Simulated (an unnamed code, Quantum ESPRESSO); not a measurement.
# The work function of Pt(111), 5 layers, level by level, part 3 of 6

Aim: the work function of each face of Pt(111), 5 layers, and how it moves with functional, pseudopotentials and boundary condition.

Quantum ESPRESSO 7.5; plane-wave DFT, PBE, GBRV ultrasoft pseudopotentials; geometry and cross-check by the unnamed code with PAW datasets.

So far. Step 4 (Electrostatic potential): The vacuum is flat to 0.2 meV/Å, so its level is well defined. Inside the slab the curve depends on the local part of the pseudopotentials; only the vacuum level has a meaning of its own. Step 5 (Planar and running averages): Where the running mean is not flat inside, average.x's window, rounded to the grid, doesn't match the spacings there.

## Step 6: Density by pp.x

plot_num = 0 writes the valence density.

rho.in

```
&inputpp
  prefix = 'scf'
  outdir = './out'
  filplot = 'rho.dat'
  plot_num = 0
/
```

Launch:

```console
OMP_NUM_THREADS=1 mpirun -n 4 pp.x -in rho.in > rho.out
```

Log:

```text
[banner, memory and clock lines left out]
Program POST-PROC v.7.5 starts

          URL

     ./out/scf.save/

     IMPORTANT: XC functional enforced from input :
     Exchange-correlation= PBE
                           (   1   4   3   4   0   0   0)
     Any further DFT definition will be discarded
     Please, verify this is what you really want

     negative rho (up, down):  8.707E-01 0.000E+00

     Calling punch_plot, plot_num =   0
     Writing data to file  rho.dat
     Message from routine chdens:
     namelist plot not found or invalid, exiting
```

This step gave:

```
electrons by integration : 80.00 e
```

The valence density, planar mean oscillates, so the rows of the table below give means over windows of 1 Å about each position, cut where the curve ends. Its maxima inside the range that stand out by 2 % of the span (Å: e/Å³): 7.7: 1.80, 8.1: 1.80, 10.0: 1.82, 10.4: 1.82, 12.3: 1.82, 12.8: 1.82, 14.6: 1.82, 15.1: 1.82, 16.9: 1.80, 17.4: 1.80. Its minima: 7.9: 1.67, 9.0: 0.286, 10.2: 1.68, 11.4: 0.299, 12.5: 1.69, 13.7: 0.299, 14.8: 1.68, 16.0: 0.286, 17.2: 1.67.

Mean over planes. Table of valence density, planar mean by z; means over each step:

```csv
z (Å),"valence density, planar mean (e/Å³)"
4,8.1e-5
5,0.00137
6,0.0241
7,0.543
8,1.59
9,0.424
10,1.52
11,0.742
12,1.12
13,1.19
14,0.667
15,1.58
16,0.422
17,1.55
18,0.623
19,0.0285
20,0.00158
21,9.4e-5
```

Valence density in the ca plane at fractional y = 0.000, with atoms of Pt within 0.2 Å of it. It is the smooth field of the valence electrons, not physical close to the nuclei.

Values in units of 1e0 e/Å³, 5 rows by 16 columns, each cell a mean:
```
0.1 0.3 0.3 2.7 4.4 0.5 0.4 0.2 0.3 0.3 2.5 4.7 0.4 0.0 0.0 0.0
0.1 0.8 0.6 0.6 1.1 0.4 1.0 0.4 0.8 0.6 0.6 1.1 0.1 0.0 0.0 0.0
0.1 1.2 0.8 0.3 0.4 0.4 1.4 0.5 1.1 0.8 0.3 0.4 0.1 0.0 0.0 0.0
0.1 0.5 0.4 1.2 2.5 0.4 0.6 0.3 0.5 0.5 1.1 2.6 0.2 0.0 0.0 0.0
0.1 0.2 0.3 3.3 2.6 0.6 0.3 0.2 0.2 0.3 3.0 3.0 0.5 0.0 0.0 0.0
```
Columns run along c (16.0 Å, from fractional 0.25 to 0.89 of the cell), rows up along a (2.8 Å). Atoms in or near the plane, at fractional coordinates: Pt at (0.41, 0.00), Pt at (0.69, 0.00).

The density integrates to 80.000 electrons, as the 80 of the input ask.

## Step 7: Projections on atomic orbitals

projwfc.x splits the states by atom and orbital; the spilling says how much the atomic basis misses.

pdos.in

```
&projwfc
  prefix = 'scf'
  outdir = './out'
  filpdos = 'pdos'
  Emin = -0.997
  Emax = 11.003
  DeltaE = 0.1
  ngauss = 0
  degauss = 0.01
/
```

Launch:

```console
OMP_NUM_THREADS=1 mpirun -n 4 projwfc.x -in pdos.in > pdos.out
```

Log:

```text
[banner, memory and clock lines left out]
Program PROJWFC v.7.5 starts

          URL

     ./out/scf.save/

     IMPORTANT: XC functional enforced from input :
     Exchange-correlation= PBE
                           (   1   4   3   4   0   0   0)
     Any further DFT definition will be discarded
     Please, verify this is what you really want

     negative rho (up, down):  8.707E-01 0.000E+00

     Gaussian broadening (read from input): ngauss,degauss=   0    0.010000

     Calling projwave ....
     one sub-group per band group will be used

     linear algebra parallelized on   4 procs

  Problem Sizes
  natomwfc =           60
  nx       =           30
  nbnd     =           48
  nkstot   =           19
  npwx     =         1239
  nkb      =           90

     Atomic states used for projection
     (read from pseudopotential files):

     state #   1: atom   1 (Pt ), wfc  1 (l=1 m= 1)
     state #   2: atom   1 (Pt ), wfc  1 (l=1 m= 2)
     state #   3: atom   1 (Pt ), wfc  1 (l=1 m= 3)
     state #   4: atom   1 (Pt ), wfc  2 (l=2 m= 1)
     state #   5: atom   1 (Pt ), wfc  2 (l=2 m= 2)
     state #   6: atom   1 (Pt ), wfc  2 (l=2 m= 3)
     state #   7: atom   1 (Pt ), wfc  2 (l=2 m= 4)
     state #   8: atom   1 (Pt ), wfc  2 (l=2 m= 5)
     state #   9: atom   1 (Pt ), wfc  3 (l=0 m= 1)
     state #  10: atom   1 (Pt ), wfc  4 (l=1 m= 1)
     state #  11: atom   1 (Pt ), wfc  4 (l=1 m= 2)
     state #  12: atom   1 (Pt ), wfc  4 (l=1 m= 3)
     state #  13: atom   2 (Pt ), wfc  1 (l=1 m= 1)
     state #  14: atom   2 (Pt ), wfc  1 (l=1 m= 2)
     state #  15: atom   2 (Pt ), wfc  1 (l=1 m= 3)
     state #  16: atom   2 (Pt ), wfc  2 (l=2 m= 1)
     state #  17: atom   2 (Pt ), wfc  2 (l=2 m= 2)
     state #  18: atom   2 (Pt ), wfc  2 (l=2 m= 3)
     state #  19: atom   2 (Pt ), wfc  2 (l=2 m= 4)
     state #  20: atom   2 (Pt ), wfc  2 (l=2 m= 5)
     state #  21: atom   2 (Pt ), wfc  3 (l=0 m= 1)
     state #  22: atom   2 (Pt ), wfc  4 (l=1 m= 1)
     state #  23: atom   2 (Pt ), wfc  4 (l=1 m= 2)
     state #  24: atom   2 (Pt ), wfc  4 (l=1 m= 3)
     state #  25: atom   3 (Pt ), wfc  1 (l=1 m= 1)
     state #  26: atom   3 (Pt ), wfc  1 (l=1 m= 2)
     state #  27: atom   3 (Pt ), wfc  1 (l=1 m= 3)
     state #  28: atom   3 (Pt ), wfc  2 (l=2 m= 1)
     state #  29: atom   3 (Pt ), wfc  2 (l=2 m= 2)
     state #  30: atom   3 (Pt ), wfc  2 (l=2 m= 3)
     state #  31: atom   3 (Pt ), wfc  2 (l=2 m= 4)
     state #  32: atom   3 (Pt ), wfc  2 (l=2 m= 5)
     state #  33: atom   3 (Pt ), wfc  3 (l=0 m= 1)
     state #  34: atom   3 (Pt ), wfc  4 (l=1 m= 1)
     state #  35: atom   3 (Pt ), wfc  4 (l=1 m= 2)
     state #  36: atom   3 (Pt ), wfc  4 (l=1 m= 3)
     state #  37: atom   4 (Pt ), wfc  1 (l=1 m= 1)
     state #  38: atom   4 (Pt ), wfc  1 (l=1 m= 2)
     state #  39: atom   4 (Pt ), wfc  1 (l=1 m= 3)
     state #  40: atom   4 (Pt ), wfc  2 (l=2 m= 1)
     state #  41: atom   4 (Pt ), wfc  2 (l=2 m= 2)
     state #  42: atom   4 (Pt ), wfc  2 (l=2 m= 3)
     state #  43: atom   4 (Pt ), wfc  2 (l=2 m= 4)
     state #  44: atom   4 (Pt ), wfc  2 (l=2 m= 5)
     state #  45: atom   4 (Pt ), wfc  3 (l=0 m= 1)
     state #  46: atom   4 (Pt ), wfc  4 (l=1 m= 1)
     state #  47: atom   4 (Pt ), wfc  4 (l=1 m= 2)
     state #  48: atom   4 (Pt ), wfc  4 (l=1 m= 3)
     state #  49: atom   5 (Pt ), wfc  1 (l=1 m= 1)
     state #  50: atom   5 (Pt ), wfc  1 (l=1 m= 2)
     state #  51: atom   5 (Pt ), wfc  1 (l=1 m= 3)
     state #  52: atom   5 (Pt ), wfc  2 (l=2 m= 1)
     state #  53: atom   5 (Pt ), wfc  2 (l=2 m= 2)
     state #  54: atom   5 (Pt ), wfc  2 (l=2 m= 3)
     state #  55: atom   5 (Pt ), wfc  2 (l=2 m= 4)
     state #  56: atom   5 (Pt ), wfc  2 (l=2 m= 5)
     state #  57: atom   5 (Pt ), wfc  3 (l=0 m= 1)
     state #  58: atom   5 (Pt ), wfc  4 (l=1 m= 1)
     state #  59: atom   5 (Pt ), wfc  4 (l=1 m= 2)
     state #  60: atom   5 (Pt ), wfc  4 (l=1 m= 3)

[... projections of each state ...]
Lowdin Charges:

     Atom #   1: total charge =  15.9931, s =  0.4422,
     Atom #   1: total charge =  15.9931, p =  6.8535, pz=  2.1878, px=  2.3328, py=  2.3328,
     Atom #   1: total charge =  15.9931, d =  8.6974, dz2=  1.7525, dxz=  1.8323, dyz=  1.8323, dx2-y2=  1.6402, dxy=  1.6402,
     Atom #   2: total charge =  15.9888, s =  0.3537,
     Atom #   2: total charge =  15.9888, p =  6.9971, pz=  2.3343, px=  2.3314, py=  2.3314,
     Atom #   2: total charge =  15.9888, d =  8.6380, dz2=  1.6394, dxz=  1.7997, dyz=  1.7997, dx2-y2=  1.6996, dxy=  1.6996,
     Atom #   3: total charge =  15.9818, s =  0.3530,
     Atom #   3: total charge =  15.9818, p =  6.9960, pz=  2.3274, px=  2.3343, py=  2.3343,
     Atom #   3: total charge =  15.9818, d =  8.6328, dz2=  1.6790, dxz=  1.7664, dyz=  1.7664, dx2-y2=  1.7105, dxy=  1.7105,
     Atom #   4: total charge =  15.9888, s =  0.3537,
     Atom #   4: total charge =  15.9888, p =  6.9971, pz=  2.3343, px=  2.3314, py=  2.3314,
     Atom #   4: total charge =  15.9888, d =  8.6380, dz2=  1.6394, dxz=  1.7997, dyz=  1.7997, dx2-y2=  1.6996, dxy=  1.6996,
     Atom #   5: total charge =  15.9931, s =  0.4422,
     Atom #   5: total charge =  15.9931, p =  6.8535, pz=  2.1878, px=  2.3328, py=  2.3328,
     Atom #   5: total charge =  15.9931, d =  8.6974, dz2=  1.7525, dxz=  1.8323, dyz=  1.8323, dx2-y2=  1.6402, dxy=  1.6402,
     Spilling Parameter:   0.0007
```

Read from the output:

```
spilling of the projection : 7.00e-4
```

Projected DOS an atom over height of the atomic layer and energy from the Fermi level. Columns are the atomic layers from the bottom up.

Values in states/eV, 22 rows by 5 columns, each cell a mean:
```
0.36 0.19 0.22 0.19 0.36
0.60 0.30 0.30 0.30 0.60
0.62 0.60 0.62 0.60 0.62
1.66 1.96 1.94 1.96 1.66
2.15 1.44 1.17 1.44 2.15
1.88 1.41 1.24 1.41 1.88
1.79 1.31 0.92 1.31 1.79
2.04 1.08 1.73 1.08 2.04
1.63 1.34 1.21 1.34 1.63
1.81 1.21 0.97 1.21 1.81
2.45 1.75 2.13 1.75 2.45
1.56 1.95 1.87 1.95 1.56
1.22 1.62 1.65 1.62 1.22
1.33 1.54 1.79 1.54 1.33
0.74 1.13 0.85 1.13 0.74
0.99 1.46 1.16 1.46 0.99
1.12 1.53 1.42 1.53 1.12
0.51 1.36 1.50 1.36 0.51
0.30 0.83 1.09 0.83 0.30
0.20 0.43 0.56 0.43 0.20
0.08 0.16 0.19 0.16 0.08
0.08 0.17 0.19 0.17 0.08
```
Columns: height of the atomic layer (Å) from 7.87 to 17.2; rows upwards: energy from the Fermi level (eV) from -8.00 to 1.50.

The atomic orbitals miss 0.1 % of the occupied states; for empty states the projections can miss much more.

## Step 8: Self-consistent run: open boundaries by the effective screening medium

The effective screening medium with bc1 puts vacuum on both sides and removes the images along the normal. The slab must sit about z = 0, symmetry is kept, and the .esm1 file holds the planar potential.

esm.in

```
&control
  prefix = 'esm'
  outdir = './out'
  pseudo_dir = './pseudo'
  calculation = 'scf'
  tprnfor = .true.
/
&system
  ibrav = 0
  nat = 5
  ntyp = 1
  ecutwfc = 40
  ecutrho = 200
  occupations = 'smearing'
  smearing = 'mv'
  degauss = 0.02
  assume_isolated = 'esm'
  esm_bc = 'bc1'
/
&electrons
  conv_thr = 1e-07
  mixing_beta = 0.4
  electron_maxstep = 120
  mixing_mode = 'local-TF'
/
ATOMIC_SPECIES
  Pt  195.0840  pt_pbe_v1.4.uspp.F.UPF
CELL_PARAMETERS angstrom
  2.77185858225975 0.00000000002887 0.00000000000000
  1.38592929110487 2.40049994794929 0.00000000000000
  0.00000000000000 0.00000000000000 25.05285222090000
ATOMIC_POSITIONS crystal
  Pt  0.666666666667 0.666666666667 -0.185907632749
  Pt  0.000000000000 -0.000000000000 -0.092341273431
  Pt  0.333333333333 0.333333333333 -0.000000037527
  Pt  0.666666666667 0.666666666667 0.092341227019
  Pt  -0.000000000000 0.000000000000 0.185907632749
K_POINTS automatic
  12 12 1 0 0 0
```

Launch:

```console
OMP_NUM_THREADS=1 mpirun -n 4 pw.x -nk 4 -in esm.in > esm.out
```

Log:

```text
[banner, memory and clock lines left out]
Program PWSCF v.7.5 starts
[citation notice left out]

[...]
Message from routine setup:
[...]
bravais-lattice index     =            0
     lattice parameter (alat)  =       5.2381  a.u.
     unit-cell volume          =    1124.9327 (a.u.)^3
     number of atoms/cell      =            5
     number of atomic types    =            1
     number of electrons       =        80.00
     number of Kohn-Sham states=           48
     kinetic-energy cutoff     =      40.0000  Ry
     charge density cutoff     =     200.0000  Ry
     scf convergence threshold =      1.0E-07
     mixing beta               =       0.4000
     number of iterations used =            8  local-TF  mixing
     Exchange-correlation=  SLA  PW   PBX  PBC
                           (   1   4   3   4   0   0   0)

     Effective Screening Medium Method
     Boundary Conditions: Vacuum-Slab-Vacuum
     total charge in unit cell        =   0.0000
     grid points for fit at edges     =        4

[...]
PseudoPot. # 1 for Pt read from file:
     ./pseudo/pt_pbe_v1.4.uspp.F.UPF
     Pseudo is Ultrasoft + core correction, Zval = 16.0
     Generated by new atomic code, or converted to UPF format
     Using radial grid of  985 points,  6 beta functions with:
                l(1) =   0
                l(2) =   0
                l(3) =   1
                l(4) =   1
                l(5) =   2
                l(6) =   2
     Q(r) pseudized with  8 coefficients,  rinner =    1.300   1.300   1.300
                                                       1.300   1.300

     atomic species   valence    mass     pseudopotential
     Pt               16.00   195.08400     Pt( 1.00)

     12 Sym. Ops., with inversion, found ( 6 have fractional translation)

[...]
number of k points=    19  Marzari-Vanderbilt smearing, width (Ry)=  0.0200
[...]
Dense  grid:    53811 G-vectors     FFT dimensions: (  24,  24, 216)

     Smooth grid:    38531 G-vectors     FFT dimensions: (  24,  24, 192)

     Initial potential from superposition of free atoms

     starting charge      77.4999, renormalised to      80.0000

     negative rho (up, down):  9.323E-01 0.000E+00
     Starting wfcs are   60 randomized atomic wfcs

     Self-consistent Calculation

     iteration #  1     ecut=    40.00 Ry     beta= 0.40
     Davidson diagonalization with overlap
     ethr =  1.00E-02,  avg # of iterations =  7.8

     negative rho (up, down):  8.998E-01 0.000E+00

     total energy              =   -1053.69380027 Ry
     estimated scf accuracy    <       7.06075321 Ry

     iteration #  2     ecut=    40.00 Ry     beta= 0.40
[...]
negative rho (up, down):  8.817E-01 0.000E+00

[...]
total energy              =   -1053.05148410 Ry
     estimated scf accuracy    <       2.36762926 Ry

     iteration #  3     ecut=    40.00 Ry     beta= 0.40
[...]
negative rho (up, down):  8.998E-01 0.000E+00

[...]
total energy              =   -1053.15346181 Ry
     estimated scf accuracy    <       0.24962056 Ry

     iteration #  4     ecut=    40.00 Ry     beta= 0.40
[...]
c_bands:  1 eigenvalues not converged
     c_bands:  1 eigenvalues not converged
     c_bands:  2 eigenvalues not converged
     c_bands:  2 eigenvalues not converged
     c_bands:  3 eigenvalues not converged
[...]
negative rho (up, down):  9.072E-01 0.000E+00

[...]
total energy              =   -1053.35482725 Ry
     estimated scf accuracy    <       0.06331879 Ry

     iteration #  5     ecut=    40.00 Ry     beta= 0.40
[...]
negative rho (up, down):  9.143E-01 0.000E+00

[...]
total energy              =   -1053.36797041 Ry
     estimated scf accuracy    <       0.02223389 Ry

     iteration #  6     ecut=    40.00 Ry     beta= 0.40
[...]
negative rho (up, down):  9.238E-01 0.000E+00

[...]
total energy              =   -1053.36999370 Ry
     estimated scf accuracy    <       0.01105363 Ry

[...]
iteration # 19     ecut=    40.00 Ry     beta= 0.40
[...]
negative rho (up, down):  8.708E-01 0.000E+00

[...]
total energy              =   -1053.38570267 Ry
     estimated scf accuracy    <       0.00000126 Ry

     iteration # 20     ecut=    40.00 Ry     beta= 0.40
[...]
negative rho (up, down):  8.707E-01 0.000E+00

[...]
total energy              =   -1053.38581879 Ry
     estimated scf accuracy    <       0.00000092 Ry

     iteration # 21     ecut=    40.00 Ry     beta= 0.40
[...]
negative rho (up, down):  8.708E-01 0.000E+00

[...]
total energy              =   -1053.38582313 Ry
     estimated scf accuracy    <       0.00000043 Ry

     iteration # 22     ecut=    40.00 Ry     beta= 0.40
[...]
negative rho (up, down):  8.707E-01 0.000E+00

[...]
End of self-consistent calculation

          k = 0.0000 0.0000 0.0000 (  4751 PWs)   bands (ev):

   -58.6317 -58.4295 -58.3710 -58.3710 -58.3278 -58.2668 -58.2668 -58.2630
   -58.2630 -57.8404 -57.8404 -57.8402 -57.8402 -57.7070 -57.7064 -15.3560
   -14.3658 -13.3709 -12.7161 -12.6891  -9.7062  -9.5877  -9.3577  -9.3577
    -9.2105  -9.2105  -9.1341  -9.0985  -9.0985  -8.6557  -8.6557  -8.6454
    -8.6454  -8.1208  -7.3149  -7.3149  -7.0583  -7.0583  -6.5797  -6.5797
    -6.0088  -6.0088  -5.9199  -5.7625  -5.7625  -5.2783  -0.7352  -0.2627

          k =-0.0000 0.0962 0.0000 (  4823 PWs)   bands (ev):

   -58.6253 -58.4359 -58.3857 -58.3774 -58.3324 -58.2885 -58.2863 -58.2729
   -58.2687 -57.8646 -57.8644 -57.8464 -57.8462 -57.7044 -57.7039 -15.1098
   -14.1245 -13.1269 -12.4835 -12.4441  -9.8049  -9.7414  -9.5074  -9.2858
    -9.2065  -9.1779  -9.1072  -9.0704  -8.9172  -8.7939  -8.7147  -8.4970
    -8.4696  -8.4432  -7.4930  -7.4528  -7.0524  -7.0466  -6.8458  -6.6455
    -6.5888  -6.1052  -6.0133  -5.7538  -4.9467  -4.1206  -0.5682  -0.0771

[...]
the Fermi energy is    -5.7376 ev

!    total energy              =   -1053.38582142 Ry
     estimated scf accuracy    <       0.00000006 Ry
     smearing contrib. (-TS)   =      -0.00157944 Ry
     internal energy E=F+TS    =   -1053.38424198 Ry

     The total energy is F=E-TS. E is the sum of the following terms:
     one-electron contribution =   24346.00859155 Ry
     hartree contribution      =  -12182.48866024 Ry
     xc contribution           =    -284.31921978 Ry
     ewald contribution        =  -12932.58495351 Ry

     convergence has been achieved in  22 iterations

     negative rho (up, down):  8.707E-01 0.000E+00

     Forces acting on atoms (cartesian axes, Ry/au):

     atom    1 type  1   force =     0.00000000    0.00000000    0.00140394
     atom    2 type  1   force =     0.00000000    0.00000000    0.00090801
     atom    3 type  1   force =    -0.00000000   -0.00000000    0.00000000
     atom    4 type  1   force =     0.00000000    0.00000000   -0.00090801
     atom    5 type  1   force =     0.00000000    0.00000000   -0.00140394

     Total force =     0.002365     Total SCF correction =     0.001042
     SCF correction compared to forces is large: reduce conv_thr to get better values

[...]
```

Numbers from this step:

| Quantity | Value |
| --- | --- |
| free energy | -14332.0442 eV |
| Fermi energy | -5.738 eV |
| vacuum line at the lower end of the cell, over the Fermi level | 5.737 eV |
| vacuum line at the upper end of the cell, over the Fermi level | 5.738 eV |

The potential energy, planar mean oscillates, so the rows of the table below give means over windows of 2.32 Å about each position, cut where the curve ends. Its maxima inside the range that stand out by 2 % of the span (Å: eV): -3.5: 0.488, -1.2: -0.0273, 1.2: -0.0269, 3.5: 0.489. Its minima: -4.6: -25.0, -2.3: -25.3, 0.0: -25.4, 2.3: -25.3, 4.6: -25.0.

Electrostatic potential energy of an electron; zero at the Fermi level. Potential energy, planar mean against z; means over each step:

```csv
z (Å),"potential energy, planar mean (eV)"
-11.37,5.74
-9.05,5.74
-6.73,4.85
-4.41,-11.4
-2.09,-11.9
0.23,-12.0
2.55,-11.8
4.87,-10.9
7.19,5.50
9.51,5.74
11.83,5.74
```

The vacuum levels are read from the outermost 0.7 Å of the cell on either side.

The run needed 22 iterations to bring the estimated error under 1e-07 Ry; the largest force on any atom, held or free, is 0.04 eV/Å.

The upper level is 5.738 eV against 5.738 eV from the periodic run.

(Continued in part 4 of 6.)

[Logs are printed without paths, hosts, clocks, repeated set-up lines and the standing remarks that a program may print on its own settings, such as how far it seeks lower states.]

[Hosts, paths, dates, database ids (printed as entryN), source tags and the programs' standing remarks are cut or masked in the printed files.]

[Maps of the electrostatic potential energy from the unnamed code leave out the sawtooth potential of an applied field or a dipole correction, so their vacuum need not be flat; planar profiles and work functions include it.]
